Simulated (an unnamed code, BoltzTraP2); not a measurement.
# NaTlF2 (invented, alpha-NaFeO2 type): deformation potentials from strained cells

What does a small strain do to the gap and valleys of NaTlF2 (invented, alpha-NaFeO2 type)? The cell was relaxed beforehand at this level; its volume lies 0.7 % over that of the starting entry.

Calculated with the unnamed code; DFT PBE, scalar-relativistic, plane waves, PAW.

## Step 1: Set-up

It takes space group R-3m (No. 166, trigonal). Conventional cell: a = 3.600 Å, b = 3.600 Å, c = 18.709 Å, α = 90.00°, β = 90.00°, γ = 120.00°. Nearest to Na lie 6 F at 2.43 Å. Nearest to Tl lie 6 F at 2.79 Å. Nearest to F lie 3 Na at 2.43 Å. Farther neighbours and most contacts between anions are not listed.

As a file:

```cif
data_structure
_symmetry_space_group_name_H-M 'P 1'
_symmetry_Int_Tables_number 1
_cell_length_a 6.5737
_cell_length_b 6.5737
_cell_length_c 6.5737
_cell_angle_alpha 31.784
_cell_angle_beta 31.784
_cell_angle_gamma 31.784
_cell_volume 70.00
loop_
_atom_site_label
_atom_site_type_symbol
_atom_site_fract_x
_atom_site_fract_y
_atom_site_fract_z
_atom_site_occupancy
Na1 Na 0.00000 0.00000 0.00000 1
Tl2 Tl 0.50000 0.50000 0.50000 1
F3 F 0.26598 0.26598 0.26598 1
F4 F 0.73402 0.73402 0.73402 1
```

## Step 2: Tight relaxation

The runs that follow take small differences, which need a base closer to rest than an ordinary relaxation gives.

input.yaml reads:

```yaml
crystal:
  lattice:
    - [1.8000578981, 1.039263912, 6.2364444443]
    - [-1.8000578981, 1.039263912, 6.2364444443]
    - [0.0, -2.0785278241, 6.2364444443]
  atoms:
    - { symbol: Na, position: [1.0, 0.0, 0.0] }
    - { symbol: Tl, position: [0.5, 0.5, 0.5] }
    - { symbol: F, position: [0.2659790413, 0.2659790413, 0.2659790413] }
    - { symbol: F, position: [0.7340209587, 0.7340209587, 0.7340209587] }
kpoints:
  mp_grid: { grid: [9, 9, 9] }
hamiltonian:
  xc: pbe
scf:
  occupations: { method: fixed }
output:
  forces: true
  stress: true
  eigenvalues: true
relax:
  adjacent_minimum: "off"
  f_tol: 0.001
  max_steps: 60
  cell: { stress_tol: 0.01 }
```

Run with:

```sh
> dft run input.yaml --threads 2 --pin off --max-ram 5120MiB --backend cpu --events-out ev --progress --plain --runs-dir out
```

Numbers of over 12 decimals in the logs are rounded to 6 here.

What it wrote:

```text
[...]
cell:  # Å, volume = 69.9927 Å³
    - [1.799722, 1.039070, 6.238079]
    - [-1.799722, 1.039070, 6.238079]
    - [0, -2.078140, 6.238079]
  atoms:
    - { symbol: Na, position: [1.0, 5.551115123125783e-17, 0.0] }
    - { symbol: Tl, position: [0.500000, 0.500000, 0.5] }
    - { symbol: F, position: [0.265976, 0.265976, 0.265976] }
    - { symbol: F, position: [0.734024, 0.734024, 0.734024] }
[key lines of the parts left out:]
SCF converged after 7 iterations
Free energy (F): -14550.409447 eV
Fermi energy:    3.761773 eV
P = ⅓ Tr σ = -0.0038 GPa (-0.038 kbar)
```

Elapsed: 8.6 s, on 2 threads of Arm Neoverse V2, shared host; peak memory 0.41 GiB.

Little changed from the start: no atom moved by 0.005 Å and no cell edge by 0.1 %.

Numbers from this step:

| Property | Result |
| --- | --- |
| free energy | -14550.4094 eV |
| pressure | -0.003761 GPa |
| energy per atom | -3637.6024 eV |
| volume per atom | 17.50 Å³ |
| VBM k | 0.1111, 0.4444, -0.2222 |
| CBM k | 0, 0.4444, -0.4444 |
| gap on the ground-state mesh | 3.013 eV |
| direct gap on the ground-state mesh | 3.212 eV |

## Step 3: Effective masses

Central differences along 13 directions give the curvature at each extremum. Two step lengths are used, which the caption names.

input.yaml reads:

```yaml
crystal:
  lattice:
    - [1.7997222304, 1.0390701142, 6.2380792868]
    - [-1.7997222304, 1.0390701142, 6.2380792868]
    - [0.0, -2.0781402284, 6.2380792868]
  atoms:
    - { symbol: Na, position: [1.0, 0.0, 0.0] }
    - { symbol: Tl, position: [0.5, 0.5, 0.5] }
    - { symbol: F, position: [0.2659761071, 0.2659761071, 0.2659761071] }
    - { symbol: F, position: [0.7340238929, 0.7340238929, 0.7340238929] }
kpoints:
  mp_grid: { grid: [9, 9, 9] }
hamiltonian:
  xc: pbe
scf:
  occupations: { method: gaussian, width: 0.01 }
  n_extra_bands: 10
output:
  eigenvalues: true
  eigenstates:
    kpoints:
      - [0.0, -0.5, -0.5]
      - [0.002291478, -0.502291478, -0.5]
      - [0.001322985, -0.498677015, -0.50264597]
      - [0.007942569, -0.492057431, -0.492057431]
      - [0.002555811, -0.500684828, -0.501870984]
      - [0.000684828, -0.502555811, -0.498129016]
      - [0.007236564, -0.496004075, -0.494383755]
      - [-0.003995925, -0.507236564, -0.505616245]
      [... 204 more points cut here ...]
checkpoint:
  read: start.run
  write: ck
  compress: false
  write_wavefunctions: false
  write_every: 100000
```

What it wrote:

```text
Warning: checkpoint.read: basis.xc_grid differs: saved 2, current 1 (points along each axis for each point of the dense box; where the key is left out runs that use forces, runs that use the stress, dielectric runs by a finite field, finite-displacement phonons, runs of phonons.displacement_patterns under a GGA or a meta-GGA, phonons by method: dfpt, dielectric runs by the response, runs on support functions, runs on [...]
[...]
--- Band table (eV; the first three rows and the last of 85) ---
  k-point 0: bands = [... 14 lower, 2.2072, 2.2691, 2.2691, 2.4690, 8.3650, 11.1006, 14.4863, 14.4863, ... 6 higher]
  k-point 1: bands = [... 14 lower, 2.1892, 2.2387, 2.2505, 2.8142, 8.5905, 11.2682, 12.9897, 14.1127, ... 6 higher]
  k-point 2: bands = [... 14 lower, 2.1449, 2.2018, 2.2276, 3.1810, 9.1951, 10.4160, 11.9749, 13.3241, ... 6 higher]
  k-point 84: bands = [... 14 lower, 2.1019, 2.2010, 2.3375, 3.3528, 7.6181, 12.9479, 13.9727, 14.1416, ... 6 higher]
[key lines of the parts left out:]
SCF converged after 2 iterations
Free energy (F): -14550.409666 eV
Fermi energy:    5.268436 eV
```

The job ended after 7.5 s (2 threads; peak memory 0.43 GiB).

Numbers from this step:

| Property | Result |
| --- | --- |
| free energy | -14550.4097 eV |
| gap | 2.809 eV |
| least direct gap at the extrema | 3.169 eV |

Principal masses from central differences at 0.008 and 0.03 1/Å; none where several bands meet, where no mass tensor could be fitted or where the gap at the point is too small for a parabola. Band extrema:

| band | point | k1 | k2 | k3 | valleys in the zone | degeneracy | E - E_VBM (eV) | direct gap there (eV) | m1 (m_e) | m2 (m_e) | m3 (m_e) | DOS mass of one valley (m_e) | conductivity mass (m_e) | non-parabolicity (1/eV) |
| --- | --- | --- | --- | --- | --- | --- | --- | --- | --- | --- | --- | --- | --- | --- |
| conduction | F | 0 | -0.5 | -0.5 | 3 | 1 | 2.809 | 3.169 | 0.234 | 0.764 | 2.06 | 0.717 | 0.495 | - |
| conduction | T | -0.5 | -0.5 | -0.5 | 1 | 1 | 3.488 | 3.913 | 0.415 | 0.526 | 0.526 | 0.486 | 0.483 | - |
| valence | (0.11,0.46,-0.17) | 0.1052 | 0.4599 | -0.1664 | 12 | 1 | 0 | 3.864 | 1.33 | 2.52 | 32 | 4.75 | 2.55 | - |
| valence | T | -0.5 | -0.5 | -0.5 | 1 | 1 | -0.4242 | 3.913 | - | - | - | - | - | - |

The refined gap is 2.809 eV, 204 meV under the value on the ground-state mesh, which misses an extremum. Spin–orbit coupling is left out, and with these heavy atoms it can move the edges and change the masses.

## Step 4: Strained cell: uniform, +0.5 %

Uniform scaling of the cell gives the volume potentials and the stiffness against it.

The cell differs from the one that the last finished run ended in (a 6.575 → 6.608 Å, b 6.575 → 6.608 Å, c 6.575 → 6.608 Å).

input.yaml reads:

```yaml
crystal:
  lattice:
    - [1.8087208415, 1.0442654647, 6.2692696832]
    - [-1.8087208415, 1.0442654647, 6.2692696832]
    - [0.0, -2.0885309295, 6.2692696832]
  atoms:
    - { symbol: Na, position: [1.0, 0.0, 0.0] }
    - { symbol: Tl, position: [0.5, 0.5, 0.5] }
    - { symbol: F, position: [0.2659761071, 0.2659761071, 0.2659761071] }
    - { symbol: F, position: [0.7340238929, 0.7340238929, 0.7340238929] }
kpoints:
  mp_grid: { grid: [6, 6, 6] }
hamiltonian:
  xc: pbe
scf:
  occupations: { method: gaussian, width: 0.01 }
  n_extra_bands: 7
output:
  forces: true
  stress: true
  eigenvalues: true
  eigenstates:
    kpoints:
      - [0.0, 0.5, 0.5]
      - [0.5, 0.0, 0.5]
      - [0.5, 0.5, 0.0]
      - [0.5, 0.5, 0.5]
      - [-0.105206943, -0.459932083, 0.166372089]
      - [-0.105206943, 0.166372089, -0.459932083]
      - [-0.459932083, -0.105206943, 0.166372089]
      - [0.166372089, -0.105206943, -0.459932083]
      - [-0.459932083, 0.166372089, -0.105206943]
      - [0.166372089, -0.459932083, -0.105206943]
  write_potential: true
  volumetric_format: npy
relax:
  adjacent_minimum: "off"
  f_tol: 0.002
  max_steps: 30
```

What it wrote:

```text
[...]
--- Relaxed structure (3 steps of the walk, 3 accepted, 0 SCFs on fresh bases) ---
  F+E_penalty+E_count = -14550.40784295 eV   max|allowed force component| = 3.117e-5 eV/Å
  atoms:
    - { symbol: Na, position: [1.000000, -5.551115123125783e-17, 0.0] }
    - { symbol: Tl, position: [0.500000, 0.500000, 0.500000] }
    - { symbol: F, position: [0.265705, 0.265705, 0.265705] }
    - { symbol: F, position: [0.734295, 0.734295, 0.734295] }
[key lines of the parts left out:]
SCF converged after 5 iterations
Free energy (F): -14550.407843 eV
Fermi energy:    5.021100 eV
P = ⅓ Tr σ = -0.5097 GPa (-5.097 kbar)
```

Wall time 4.7 s (2 threads); peak memory 0.36 GiB.

Relaxation path:

```csv
step,energy less that of the first step (eV),largest force component (eV/Å)
1,0.0000,0.0254
2,-0.0001,0.0092
3,-0.0001,0.0000
```

Forces are held to the 12 operations that the run works with; a distortion that breaks them can't arise in this run.

The relaxed structure:

```xyz
4
Lattice="1.8087 1.0443 6.2693 -1.8087 1.0443 6.2693 0.0000 -2.0885 6.2693" Properties=species:S:1:pos:R:3 pbc="T T T"
Na    1.8087    1.0443    6.2693
Tl    0.0000    0.0000    9.4039
F     0.0000    0.0000    4.9973
F     0.0000    0.0000   13.8105
```

From the run's Fermi level; bands 1 to 18 are filled. Levels at the listed points:

```csv
k1,k2,k3,band 16 (eV),band 17 (eV),band 18 (eV),band 19 (eV),band 20 (eV),band 21 (eV)
0,0.5,0.5,-2.89,-2.889,-1.767,1.435,5.484,6.871
0.5,0,0.5,-2.89,-2.889,-1.767,1.435,5.484,6.871
0.5,0.5,0,-2.89,-2.889,-1.767,1.435,5.484,6.871
0.5,0.5,0.5,-2.788,-2.788,-1.814,2.083,8.686,8.838
-0.1052,-0.4599,0.1664,-3.146,-3.062,-1.415,2.474,3.522,5.968
-0.1052,0.1664,-0.4599,-3.146,-3.062,-1.415,2.474,3.522,5.968
-0.4599,-0.1052,0.1664,-3.146,-3.062,-1.415,2.474,3.522,5.968
0.1664,-0.1052,-0.4599,-3.146,-3.062,-1.415,2.474,3.522,5.968
-0.4599,0.1664,-0.1052,-3.146,-3.062,-1.415,2.474,3.522,5.968
0.1664,-0.4599,-0.1052,-3.146,-3.062,-1.415,2.474,3.522,5.968
```

The pressure is -0.51 GPa.

## Step 5: Strained cell: uniform, -0.5 %

The same strain reversed: the difference of the two runs gives the linear term.

The cell differs from the one that the last finished run ended in (a 6.608 → 6.542 Å, b 6.608 → 6.542 Å, c 6.608 → 6.542 Å).

input.yaml: that of step 4 with these lines changed.

```diff
@@ -2,5 +2,5 @@
   lattice:
-    - [1.8087208415, 1.0442654647, 6.2692696832]
-    - [-1.8087208415, 1.0442654647, 6.2692696832]
-    - [0.0, -2.0885309295, 6.2692696832]
+    - [1.7907236192, 1.0338747636, 6.2068888904]
+    - [-1.7907236192, 1.0338747636, 6.2068888904]
+    - [0.0, -2.0677495272, 6.2068888903]
   atoms:
```

What it wrote:

```text
[...]
Crystal: 4 atoms, lattice volume = 68.948 Å³
Basis set: ecut = 420 eV, 1311 PW (Γ), FFT grids on a1−a2, a2, −a2+a3, exchange–correlation on 48×90×48 points (8 copies of the dense FFT grid, shifted against one another)
Bands: 25, of which v1, the nominal top of the filled ones, is band 18 counted from 1 (17 counted from 0)
Symmetry: 12 space group operations
[...]
--- Relaxed structure (3 steps of the walk, 3 accepted, 0 SCFs on fresh bases) ---
  F+E_penalty+E_count = -14550.40778165 eV   max|allowed force component| = 5.179e-5 eV/Å
  atoms:
    - { symbol: Na, position: [1.000000, 0.0, 5.551115123125783e-17] }
    - { symbol: Tl, position: [0.500000, 0.500000, 0.5] }
    - { symbol: F, position: [0.266258, 0.266258, 0.266258] }
    - { symbol: F, position: [0.733742, 0.733742, 0.733742] }
[key lines of the parts left out:]
SCF converged after 5 iterations
Free energy (F): -14550.407782 eV
Fermi energy:    5.334417 eV
P = ⅓ Tr σ = 0.5386 GPa (5.386 kbar)
```

The job ended after 4.4 s (2 threads; peak memory 0.36 GiB; 8.4 s of CPU time).

The steps of the relaxation:

```csv
step,energy less that of the first step (eV),largest force component (eV/Å)
1,0.0000,0.0282
2,-0.0001,0.0084
3,-0.0001,0.0001
```

The run keeps the 12 symmetry operations that it works with, so distortions that break them were not tested.

Final coordinates:

```cif
data_structure
_symmetry_space_group_name_H-M 'P 1'
_symmetry_Int_Tables_number 1
_cell_length_a 6.5423
_cell_length_b 6.5423
_cell_length_c 6.5423
_cell_angle_alpha 31.771
_cell_angle_beta 31.771
_cell_angle_gamma 31.771
_cell_volume 68.95
loop_
_atom_site_label
_atom_site_type_symbol
_atom_site_fract_x
_atom_site_fract_y
_atom_site_fract_z
_atom_site_occupancy
Na1 Na 0.00000 0.00000 0.00000 1
Tl2 Tl 0.50000 0.50000 0.50000 1
F3 F 0.26626 0.26626 0.26626 1
F4 F 0.73374 0.73374 0.73374 1
```

From the run's Fermi level; bands 1 to 18 are filled. Levels at the listed points:

```
     k1       k2       k3  band 16 (eV)  band 17 (eV)  band 18 (eV)  band 19 (eV)  band 20 (eV)  band 21 (eV)
      0      0.5      0.5        -2.955        -2.949        -1.742         1.392         5.577         6.993
    0.5        0      0.5        -2.955        -2.949        -1.742         1.392         5.577         6.993
    0.5      0.5        0        -2.955        -2.949        -1.742         1.392         5.577         6.993
    0.5      0.5      0.5        -2.849        -2.849        -1.823         2.106         8.914          8.96
-0.1052  -0.4599   0.1664         -3.22        -3.131        -1.373         2.463         3.543         6.068
-0.1052   0.1664  -0.4599         -3.22        -3.131        -1.373         2.463         3.543         6.068
-0.4599  -0.1052   0.1664         -3.22        -3.131        -1.373         2.463         3.543         6.068
 0.1664  -0.1052  -0.4599         -3.22        -3.131        -1.373         2.463         3.543         6.068
-0.4599   0.1664  -0.1052         -3.22        -3.131        -1.373         2.463         3.543         6.068
 0.1664  -0.4599  -0.1052         -3.22        -3.131        -1.373         2.463         3.543         6.068
```

The pressure is 0.54 GPa.

From the first step to the last the energy fell by 0.000 eV, and the largest move was 0.005 Å (F3 and 1 other atom alike).

## Step 6: Strained cell: along x, +0.5 %

A stretch along x gives the potentials and stresses for that axis.

input.yaml: that of step 5 with these lines changed.

```diff
@@ -2,5 +2,5 @@
   lattice:
-    - [1.7907236192, 1.0338747636, 6.2068888904]
-    - [-1.7907236192, 1.0338747636, 6.2068888904]
-    - [0.0, -2.0677495272, 6.2068888903]
+    - [1.8087208415, 1.0390701142, 6.2380792868]
+    - [-1.8087208415, 1.0390701142, 6.2380792868]
+    - [0.0, -2.0781402284, 6.2380792868]
   atoms:
```

What it wrote:

```text
[...]
Crystal: 4 atoms, lattice volume = 70.343 Å³
Basis set: ecut = 420 eV, 1355 PW (Γ), FFT grids on a1−a2, a2, −a2+a3, exchange–correlation on 50×90×50 points (8 copies of the dense FFT grid, shifted against one another)
Bands: 25, of which v1, the nominal top of the filled ones, is band 18 counted from 1 (17 counted from 0)
Symmetry: 4 space group operations
[...]
--- Relaxed structure (3 steps of the walk, 3 accepted, 0 SCFs on fresh bases) ---
  F+E_penalty+E_count = -14550.40926259 eV   max|allowed force component| = 1.805e-3 eV/Å
  atoms:
    - { symbol: Na, position: [1.0, -5.551115123125783e-17, 5.551115123125783e-17] }
    - { symbol: Tl, position: [0.500000, 0.500000, 0.500000] }
    - { symbol: F, position: [0.265688, 0.265688, 0.266314] }
    - { symbol: F, position: [0.734312, 0.734312, 0.733686] }
[key lines of the parts left out:]
SCF converged after 3 iterations
Free energy (F): -14550.409263 eV
Fermi energy:    5.131949 eV
P = ⅓ Tr σ = -0.1644 GPa (-1.644 kbar)
```

The job ended after 8.6 s (2 threads; peak memory 0.4 GiB; 17 s of CPU time).

No atom moved by 0.005 Å in the relaxation.

From the run's Fermi level; bands 1 to 18 are filled. Levels at the listed points:

```
     k1       k2       k3  band 16 (eV)  band 17 (eV)  band 18 (eV)  band 19 (eV)  band 20 (eV)  band 21 (eV)
      0      0.5      0.5        -2.918        -2.915        -1.767         1.426         5.496         6.928
    0.5        0      0.5        -2.918        -2.915        -1.767         1.426         5.496         6.928
    0.5      0.5        0        -2.924        -2.917        -1.756         1.427         5.513         6.846
    0.5      0.5      0.5         -2.82        -2.816        -1.821         2.081         8.775         8.883
-0.1052  -0.4599   0.1664        -3.176        -3.094        -1.407         2.472         3.535         5.987
-0.1052   0.1664  -0.4599        -3.178        -3.092        -1.404         2.472         3.522          5.99
-0.4599  -0.1052   0.1664        -3.176        -3.094        -1.407         2.472         3.535         5.987
 0.1664  -0.1052  -0.4599        -3.178        -3.092        -1.404         2.472         3.522          5.99
-0.4599   0.1664  -0.1052         -3.18         -3.09        -1.407         2.478         3.531         5.987
 0.1664  -0.4599  -0.1052         -3.18         -3.09        -1.407         2.478         3.531         5.987
```

## Step 7: Strained cell: along x, -0.5 %

The opposite sign, so that central differences cancel the even orders.

input.yaml: that of step 6 with these lines changed.

```diff
@@ -2,4 +2,4 @@
   lattice:
-    - [1.8087208415, 1.0390701142, 6.2380792868]
-    - [-1.8087208415, 1.0390701142, 6.2380792868]
+    - [1.7907236192, 1.0390701142, 6.2380792868]
+    - [-1.7907236192, 1.0390701142, 6.2380792868]
     - [0.0, -2.0781402284, 6.2380792868]
```

What it wrote:

```text
[...]
Crystal: 4 atoms, lattice volume = 69.643 Å³
Basis set: ecut = 420 eV, 1325 PW (Γ), FFT grids on a1−a2, a2, −a2+a3, exchange–correlation on 48×90×50 points (8 copies of the dense FFT grid, shifted against one another)
Bands: 25, of which v1, the nominal top of the filled ones, is band 18 counted from 1 (17 counted from 0)
Symmetry: 4 space group operations
[...]
--- Relaxed structure (3 steps of the walk, 3 accepted, 0 SCFs on fresh bases) ---
  F+E_penalty+E_count = -14550.40923345 eV   max|allowed force component| = 1.819e-3 eV/Å
  atoms:
    - { symbol: Na, position: [1.0, -5.551115123125783e-17, 5.551115123125783e-17] }
    - { symbol: Tl, position: [0.500000, 0.500000, 0.500000] }
    - { symbol: F, position: [0.266252, 0.266252, 0.265681] }
    - { symbol: F, position: [0.733748, 0.733748, 0.734319] }
[key lines of the parts left out:]
SCF converged after 4 iterations
Free energy (F): -14550.409233 eV
Fermi energy:    5.220433 eV
P = ⅓ Tr σ = 0.1589 GPa (1.589 kbar)
```

The job ended after 8.1 s (2 threads; peak memory 0.4 GiB; 16 s of CPU time).

Hardly anything moved in the relaxation; the energy changed by under 0.2 meV an atom.

From the run's Fermi level; bands 1 to 18 are filled. Levels at the listed points:

```csv
k1,k2,k3,band 16 (eV),band 17 (eV),band 18 (eV),band 19 (eV),band 20 (eV),band 21 (eV)
0,0.5,0.5,-2.926,-2.924,-1.742,1.403,5.565,6.936
0.5,0,0.5,-2.926,-2.924,-1.742,1.403,5.565,6.936
0.5,0.5,0,-2.922,-2.92,-1.754,1.402,5.547,7.019
0.5,0.5,0.5,-2.821,-2.816,-1.816,2.107,8.822,8.914
-0.1052,-0.4599,0.1664,-3.19,-3.099,-1.382,2.466,3.531,6.048
-0.1052,0.1664,-0.4599,-3.188,-3.1,-1.384,2.466,3.545,6.046
-0.4599,-0.1052,0.1664,-3.19,-3.099,-1.382,2.466,3.531,6.048
0.1664,-0.1052,-0.4599,-3.188,-3.1,-1.384,2.466,3.545,6.046
-0.4599,0.1664,-0.1052,-3.186,-3.103,-1.381,2.461,3.534,6.049
0.1664,-0.4599,-0.1052,-3.186,-3.103,-1.381,2.461,3.534,6.049
```

[end of part 1 of 2]

[Launcher and loader lines and one remark on files are left out of these logs.]

[Logs are printed without paths, hosts, clocks, repeated set-up lines and the standing remarks that a program may print on its own settings, such as how far it seeks lower states.]

[Hosts, paths, dates, database ids (printed as entryN), source tags and the programs' standing remarks are cut or masked in the printed files.]
